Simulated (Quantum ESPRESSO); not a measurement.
# Thickness dependence of 2H-WSSe, part 7 of 8

Wanted: polarisability and band edges of 2H-WSSe, layer by layer.

Quantum ESPRESSO 7.5; plane-wave DFT, PBE, GBRV ultrasoft pseudopotentials.

So far. Step 12 (Bands along a path, 1 layer: spin-orbit coupling): Along this path the valence top lies at K and the conduction bottom between K and Γ. Step 13 (Variable-cell relaxation, 2 layers):  The last row is no step: it is a fresh SCF in the final cell with a new plane-wave basis, +2 meV from the row before.

### 14. Self-consistent run, 2 layers: no field

Level of this step: plane-wave DFT, PBE, GBRV ultrasoft pseudopotentials (Quantum ESPRESSO 7.5).

The input, n2.f0.in:

```
&control
  prefix = 'n2.f0'
  outdir = './out'
  pseudo_dir = './pseudo'
  calculation = 'scf'
  tprnfor = .true.
  tefield = .true.
  dipfield = .true.
/
&system
  ibrav = 0
  nat = 6
  ntyp = 3
  ecutwfc = 40
  ecutrho = 200
  occupations = 'smearing'
  smearing = 'fd'
  degauss = 0.004
  edir = 3
  emaxpos = 0.97
  eopreg = 0.04
  eamp = 0.0
  nbnd = 30
/
&electrons
  conv_thr = 1e-09
  mixing_beta = 0.4
  electron_maxstep = 120
  mixing_mode = 'plain'
/
ATOMIC_SPECIES
  Se  78.9710  se_pbe_v1.uspp.F.UPF
  W   183.8400  w_pbe_v1.2.uspp.F.UPF
  S   32.0600  s_pbe_v1.4.uspp.F.UPF
CELL_PARAMETERS angstrom
  3.22044923700000 0.00000000000000 0.00000000000000
  -1.61022461900000 2.78899085100000 0.00000000000000
  0.00000000000000 0.00000000000000 27.50962561700000
ATOMIC_POSITIONS crystal
  Se  0.333333333300 0.666666666700 0.326588987400
  W   0.000000000000 0.000000000000 0.389103329900
  S   0.333333333300 0.666666666700 0.445180652600
  Se  0.000000000000 0.000000000000 0.555293250500
  W   0.333333333300 0.666666666700 0.617790514700
  S   0.000000000000 0.000000000000 0.673917856300
K_POINTS automatic
  12 12 1 0 0 0
```

On the command line:

```
OMP_NUM_THREADS=1 mpirun -n 4 pw.x -nk 4 -in n2.f0.in > n2.f0.out
```

Log:

```text
[banner, memory and clock lines left out]
Program PWSCF v.7.5 starts
[...]
number of electrons       =        52.00
     number of Kohn-Sham states=           30
     kinetic-energy cutoff     =      40.0000  Ry
     charge density cutoff     =     200.0000  Ry
[...]
number of k points=    74  Fermi-Dirac smearing, width (Ry)=  0.0040
[...]
Dense  grid:    79765 G-vectors     FFT dimensions: (  27,  27, 240)
[...]
negative rho (up, down):  1.255E-01 0.000E+00
[...]
Starting wfcs are   42 randomized atomic wfcs
[...]
negative rho (up, down):  1.273E-01 0.000E+00
[...]
estimated scf accuracy    <       0.22328760 Ry
[...]
negative rho (up, down):  1.274E-01 0.000E+00
[...]
estimated scf accuracy    <      25.00388128 Ry
[...]
negative rho (up, down):  1.286E-01 0.000E+00
[...]
estimated scf accuracy    <       0.08107962 Ry
[...]
negative rho (up, down):  1.297E-01 0.000E+00
[...]
estimated scf accuracy    <       0.13106867 Ry
[...]
negative rho (up, down):  1.301E-01 0.000E+00
[...]
estimated scf accuracy    <       0.05732221 Ry
[...]
negative rho (up, down):  1.311E-01 0.000E+00
[...]
estimated scf accuracy    <       0.02833967 Ry
[...]
negative rho (up, down):  1.314E-01 0.000E+00
[...]
estimated scf accuracy    <       0.01762936 Ry
[...]
negative rho (up, down):  1.314E-01 0.000E+00
[...]
estimated scf accuracy    <       0.01264141 Ry
[...]
negative rho (up, down):  1.314E-01 0.000E+00
[...]
estimated scf accuracy    <       0.01035752 Ry
[...]
negative rho (up, down):  1.315E-01 0.000E+00
[...]
estimated scf accuracy    <       0.00601344 Ry
[...]
negative rho (up, down):  1.315E-01 0.000E+00
[...]
estimated scf accuracy    <       0.00380036 Ry
[...]
negative rho (up, down):  1.315E-01 0.000E+00
[...]
estimated scf accuracy    <       0.00055800 Ry
[...]
negative rho (up, down):  1.315E-01 0.000E+00
[...]
estimated scf accuracy    <       0.00013157 Ry
[...]
negative rho (up, down):  1.315E-01 0.000E+00
[...]
estimated scf accuracy    <       0.00004521 Ry
[...]
negative rho (up, down):  1.315E-01 0.000E+00
[...]
estimated scf accuracy    <       0.00001077 Ry
[...]
negative rho (up, down):  1.315E-01 0.000E+00
[...]
estimated scf accuracy    <       0.00000141 Ry
[...]
negative rho (up, down):  1.315E-01 0.000E+00
[...]
estimated scf accuracy    <       0.00000023 Ry
[...]
negative rho (up, down):  1.315E-01 0.000E+00
[...]
estimated scf accuracy    <       0.00000007 Ry
[...]
negative rho (up, down):  1.315E-01 0.000E+00
[...]
estimated scf accuracy    <          6.5E-09 Ry
[...]
negative rho (up, down):  1.315E-01 0.000E+00
[...]
Total length         49.9062 bohr
[...]
estimated scf accuracy    <          3.3E-09 Ry
[...]
negative rho (up, down):  1.315E-01 0.000E+00
[...]
Computed dipole along edir(3) :
        Dipole               -0.1298 Ry au,         -0.3299 Debye
        Dipole field         -0.0010 Ry au,
        Potential amp.        0.0976 Ry
        Total length         49.9062 bohr
[...]
the Fermi energy is     3.0194 ev
!    total energy              =    -453.96972152 Ry
     estimated scf accuracy    <          3.7E-10 Ry
     smearing contrib. (-TS)   =      -0.00000041 Ry
     internal energy E=F+TS    =    -453.96972112 Ry
[...]
one-electron contribution =   -3182.50553704 Ry
     hartree contribution      =    1596.03903145 Ry
     xc contribution           =    -158.97214599 Ry
     ewald contribution        =    1291.46880349 Ry
     electric field correction =       0.00012696 Ry
     convergence has been achieved in  21 iterations
     negative rho (up, down):  1.315E-01 0.000E+00
[...]
Total force =     0.007543     Total SCF correction =     0.000111
[...]
```

Elapsed: 2.6 min, on 4 MPI ranks of Arm Neoverse V2, shared host; peak memory 1.1 GiB; 10 min of CPU time.

Read from the output:

```
free energy                          : -6176.5727 eV
Fermi energy                         : 3.019 eV
dipole along the normal              : -0.06868 e·Å
valence top, on the run's zero       : 2.538 eV
conduction bottom, on the run's zero : 3.570 eV
gap by band count                    : 1.031 eV
```

### 15. Electrostatic potential, 2 layers

The input, n2.f0.pot.in:

```
&inputpp
  prefix = 'n2.f0'
  outdir = './out'
  filplot = 'n2.f0.pot.dat'
  plot_num = 11
/
```

On the command line:

```
OMP_NUM_THREADS=1 mpirun -n 4 pp.x -in n2.f0.pot.in > n2.f0.pot.out
```

Wall time 1.2 s (4 MPI ranks); peak memory 0.16 GiB; 4.4 s of CPU time.

Read from the output:

* slope of the potential above: 5.22e-5 eV/Å
* upper vacuum line continued to the top atoms, over the valence top: 5.693 eV
* slope of the potential below: -5.01e-5 eV/Å
* lower vacuum line continued to the bottom atoms, over the valence top: 4.310 eV
* vacuum level at the upper face over the valence top of the mesh: 5.694 eV
* vacuum level at the lower face over the valence top of the mesh: 4.310 eV

### 16. Ground state, 2 layers: field 0.1 V/Å

n2.f1.in, as its differences from the input of step 14:

```diff
@@ -1,3 +1,3 @@
 &control
-  prefix = 'n2.f0'
+  prefix = 'n2.f1'
   outdir = './out'
@@ -21,3 +21,3 @@
   eopreg = 0.04
-  eamp = 0.0
+  eamp = 0.00194469
   nbnd = 30
@@ -29,2 +29,3 @@
   mixing_mode = 'plain'
+  startingpot = 'file'
 /
```

On the command line:

```
cp -r out/n2.f0.save out/n2.f1.save
OMP_NUM_THREADS=1 mpirun -n 4 pw.x -nk 4 -in n2.f1.in > n2.f1.out
```

Log:

```text
[banner, memory and clock lines left out]
Program PWSCF v.7.5 starts
[...]
number of electrons       =        52.00
     number of Kohn-Sham states=           30
     kinetic-energy cutoff     =      40.0000  Ry
     charge density cutoff     =     200.0000  Ry
[...]
number of k points=    74  Fermi-Dirac smearing, width (Ry)=  0.0040
[...]
Dense  grid:    79765 G-vectors     FFT dimensions: (  27,  27, 240)
[...]
The initial density is read from file :
[...]
negative rho (up, down):  1.315E-01 0.000E+00
[...]
Starting wfcs are   42 randomized atomic wfcs
[...]
negative rho (up, down):  1.316E-01 0.000E+00
[...]
estimated scf accuracy    <       0.02149363 Ry
[...]
negative rho (up, down):  1.316E-01 0.000E+00
[...]
estimated scf accuracy    <       0.28780795 Ry
[...]
negative rho (up, down):  1.316E-01 0.000E+00
[...]
estimated scf accuracy    <       0.00022108 Ry
[...]
negative rho (up, down):  1.315E-01 0.000E+00
[...]
estimated scf accuracy    <       0.00006715 Ry
[...]
negative rho (up, down):  1.315E-01 0.000E+00
[...]
estimated scf accuracy    <       0.00001927 Ry
[...]
negative rho (up, down):  1.315E-01 0.000E+00
[...]
estimated scf accuracy    <       0.00000747 Ry
[...]
negative rho (up, down):  1.315E-01 0.000E+00
[...]
estimated scf accuracy    <       0.00000087 Ry
[...]
negative rho (up, down):  1.315E-01 0.000E+00
[...]
estimated scf accuracy    <       0.00000092 Ry
[...]
negative rho (up, down):  1.315E-01 0.000E+00
[...]
estimated scf accuracy    <       0.00000024 Ry
[...]
negative rho (up, down):  1.315E-01 0.000E+00
[...]
estimated scf accuracy    <       0.00000002 Ry
[...]
negative rho (up, down):  1.315E-01 0.000E+00
[...]
estimated scf accuracy    <       0.00000002 Ry
[...]
negative rho (up, down):  1.315E-01 0.000E+00
[...]
estimated scf accuracy    <          4.1E-09 Ry
[...]
negative rho (up, down):  1.315E-01 0.000E+00
[...]
estimated scf accuracy    <          2.4E-09 Ry
[...]
negative rho (up, down):  1.315E-01 0.000E+00
[...]
Computed dipole along edir(3) :
        Dipole               -0.0287 Ry au,         -0.0730 Debye
        Dipole field         -0.0002 Ry au,
        E field amplitude [Ha a.u.]:  1.9447E-03
        Potential amp.        0.2157 Ry
        Total length         49.9062 bohr
[...]
the Fermi energy is     3.0289 ev
!    total energy              =    -453.96941367 Ry
     estimated scf accuracy    <          6.9E-10 Ry
     smearing contrib. (-TS)   =      -0.00000077 Ry
     internal energy E=F+TS    =    -453.96941289 Ry
[...]
one-electron contribution =   -3182.47585969 Ry
     hartree contribution      =    1596.00933283 Ry
     xc contribution           =    -158.97180751 Ry
     ewald contribution        =    1291.46880349 Ry
     electric field correction =       0.00011797 Ry
     convergence has been achieved in  14 iterations
     negative rho (up, down):  1.315E-01 0.000E+00
[...]
Total force =     0.007572     Total SCF correction =     0.000192
[...]
```

Wall time 2 min (4 MPI ranks); peak memory 0.82 GiB; 7.9 min of CPU time.

This step gave:

* free energy: -6176.5685 eV
* Fermi energy: 3.029 eV
* dipole along the normal: -0.01520 e·Å
* valence top, on the run's zero: 2.581 eV
* conduction bottom, on the run's zero: 3.541 eV
* gap by band count: 0.9596 eV

### 17. Electrostatic potential, 2 layers

The input, n2.f1.pot.in:

```
&inputpp
  prefix = 'n2.f1'
  outdir = './out'
  filplot = 'n2.f1.pot.dat'
  plot_num = 11
/
```

On the command line:

```
OMP_NUM_THREADS=1 mpirun -n 4 pp.x -in n2.f1.pot.in > n2.f1.pot.out
```

Wall time 1.1 s (4 MPI ranks); peak memory 0.16 GiB; 4.3 s of CPU time.

Read from the output:

- slope of the potential above: 0.1000 eV/Å
- upper vacuum line continued to the top atoms, over the valence top: 5.610 eV
- slope of the potential below: 0.09994 eV/Å
- lower vacuum line continued to the bottom atoms, over the valence top: 4.348 eV

The slope in the vacuum is 0.100 eV/Å for an applied 0.10 V/Å, as it should be.

[end of part 7 of 8]

[Logs are printed without paths, hosts, clocks, repeated set-up lines and the standing remarks that a program may print on its own settings, such as how far it seeks lower states.]

[Hosts, paths, dates, database ids (printed as entryN), source tags and the programs' standing remarks are cut or masked in the printed files.]

[Maps of the electrostatic potential energy from the unnamed code leave out the sawtooth potential of an applied field or a dipole correction, so their vacuum need not be flat; planar profiles and work functions include it.]
